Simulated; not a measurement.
# 1 ML Fe on Ru(0001), fcc site, 2 substrate layers: which magnetic order is lowest

Does 1 ML Fe on Ru(0001), fcc site, 2 substrate layers prefer parallel or opposed moments?

Method: PBE; plane-wave spin-polarised DFT, collinear, PAW, relaxation of atoms; PAW set soft_1.

## (1) Starting point

The cell holds 3 atoms: 2 Ru and 1 Fe. Its edges and angles: a = 2.706 Å, b = 2.706 Å, c = 18.235 Å, α = 90.0°, β = 90.0°, γ = 120.0°. pseudomorphic film on the measured substrate lattice, hard-sphere layer spacings, unrelaxed, 14 A of vacuum. Vacuum lies along c.

## (2) A first, coarse relaxation

The free atoms are relaxed at fixed cell.

input.yaml

```yaml
crystal:
  lattice:
    - [2.7058, 0.0, 0.0]
    - [-1.3529, 2.343292, 0.0]
    - [0.0, 0.0, 18.235418]
  atoms:
    - { symbol: Ru, position: [0.0, 0.0, 0.383868] }
    - { symbol: Ru, position: [0.666667, 0.333333, 0.501275] }
    - { symbol: Fe, position: [0.333333, 0.666667, 0.616132], spin: 2.8 }
magnetization:
  spin_polarized: true
kpoints:
  mp_grid: { grid: [12, 12, 1] }
hamiltonian:
  xc: pbe
  pseudopotentials: { kind: paw, paw: { folder: soft_1 } }
scf:
  occupations: { method: fermi_dirac, width: 0.1 }
  lower_state_search: "off"
relax:
  adjacent_minimum: "off"
  f_tol: 0.05
  max_steps: 40
```

Started as:

```
$ dft run input.yaml --threads 4 --pin off --max-ram 8192MiB --backend cpu --events-out ev --progress --plain --runs-dir out
```

Planned after this: relaxation; run 1 (ferro +); order 2, typed as antiferro q=(0,1/2,0) +−; ranking. Settings of the main run: cutoff 420 eV, 18×18×1 k-mesh, Fermi-Dirac occupations, smearing width 0.1 eV, start orbitals atoms, PAW set soft 1.

**Question.** What will these runs give for the largest site moment in that state and net moment a cell in that state?

Of the runs that finished, the antiferromagnetic state from the start «antiferro q=(0,1/2,0) +−» lies lowest, with moments up to 2.70 μB, 10 meV a magnetic atom below the next, a ferromagnetic state. The moments on Fe change by no more than 3 % between the orders, so they keep their size. These are free energies at a smearing of 0.1 eV; extrapolated to zero width the step to the next state is 15.0 meV a magnetic atom.

* lowest state found: antiferromagnetic (started as antiferro q=(0,1/2,0) +−)
* largest site moment in that state: 2.70 μB
* net moment a cell in that state: 0 μB
* next state: ferromagnetic, 10.4 meV a magnetic atom higher

Wall times in the study that this comes from, which may hold more runs than are used here (PBE, spin-polarised, FeRu2, cutoff 420 eV), all on 4 threads of Arm Neoverse V2, shared host:

| run | atoms | k-mesh | wall time |
| --- | --- | --- | --- |
| relaxation of atoms | 3 | 12×12×1 | 9.6 s |
| relaxation of atoms | 3 | 18×18×1 | 16 s |
| SCF | 3 | 18×18×1 | 7.6 s |
| SCF | 6 | 18×9×1 | 31 s |

[Logs and program files are shortened in this print: banners, set-up blocks, solver, clock and traceback lines can be left out without a mark of their own.]

[Logs are printed without paths, hosts, clocks, repeated set-up lines and the standing remarks that a program may print on its own settings, such as how far it seeks lower states.]

[Hosts, paths, dates, database ids (printed as entryN), source tags and the programs' standing remarks are cut or masked in the printed files.]

[Where a cell is said to come from a database of computed structures, the database is the Materials Project.]
